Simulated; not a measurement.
# Ca(100) slab, 3 layers: heat capacity C_V against temperature, fitted and tested on a withheld row

System: Ca(100) slab, 3 layers, 3 Ca in the cell. Cell as run: a = 3.820, b = 3.820, c = 34.800 Å, angles 90.0, 90.0, 90.0°, 3 atoms. From the study “Lattice dynamics of Ca(100) slab, 3 layers”.

Method: DFT PBE, scalar-relativistic, plane waves, PAW; PAW set soft_1. Settings shared by all rows: cutoff 420 eV, 12×12×1 k-mesh, 4×4×1 q-mesh, Methfessel-Paxton occupations, smearing width 0.2 eV, PAW set soft 1. Values taken over the cell's volume include its vacuum. The program's warnings: symmetry narrowed by fft grid. In a sheet or slab the interpolated bending branch near Γ is rough, since the rotational sum rule isn't imposed. The starting cell was built on a prototype and not taken from a measurement. These are harmonic frequencies at zero temperature: anharmonic shifts, linewidths and thermal expansion are left out.

Harmonic thermodynamic functions per atom, from the density of states. Interpolated from a 4×4×1 q mesh.

The table, with one value held back:

```csv
temperature (K),heat capacity C_V (J/mol-atom/K)
0,0.00
100,20.34
200,23.62
300,24.32
400,24.58
500,?
600,24.76
700,24.80
800,24.83
900,24.84
1000,24.86
```

Q: Fit the rows given and predict the heat capacity C_V at temperature = 500 K.

**Law.** At high temperature the harmonic heat capacity approaches 3R as C_V = 3R (1 − Θ²/20T² + b/T⁴), a parabola in 1/T², with Θ the second-moment Debye temperature. Only rows above 0.85 × 3R are used. In symbols, C_V = c0 + c1 w + c2 w², w = 10⁴/T², with heat capacity C_V in J/mol-atom/K.

**Fit.** Least squares on 8 rows gives c0 = 24.9114, c1 = -5.4186 and c2 = 1.0096.

```csv
temperature (K),w,computed,fit,computed − fit
200,0.25,23.62,23.620,0.000
300,0.11111,24.32,24.322,-0.002
400,0.0625,24.58,24.577,0.003
600,0.027778,24.76,24.762,-0.002
700,0.020408,24.80,24.801,-0.001
800,0.015625,24.83,24.827,0.003
900,0.012346,24.84,24.845,-0.005
1000,0.01,24.86,24.857,0.003
```

The intercept, 24.91, stands against 3R = 24.94 J/(mol K). From the linear term, Θ = √(−20 × 10⁴ c1 / c0) = 209 K.

**Prediction.** At temperature = 500 K, w = 0.04, so the law predicts 24.696 J/mol-atom/K. The computed value is 24.70 J/mol-atom/K, within one unit of its last digit of the prediction. The row lies between fitted rows, so this is an interpolation. The miss is of the size of the rounding of the printed values.

The run (DFPT phonons, PBE, Ca, 3 atoms, k-mesh 12×12×1, cutoff 420 eV, q-mesh 4×4×1) took 23 min on 4 threads of Arm Neoverse V1, shared host.

[Logs are printed without paths, hosts, clocks, repeated set-up lines and the standing remarks that a program may print on its own settings, such as how far it seeks lower states.]

[Hosts, paths, dates, database ids (printed as entryN), source tags and the programs' standing remarks are cut or masked in the printed files.]
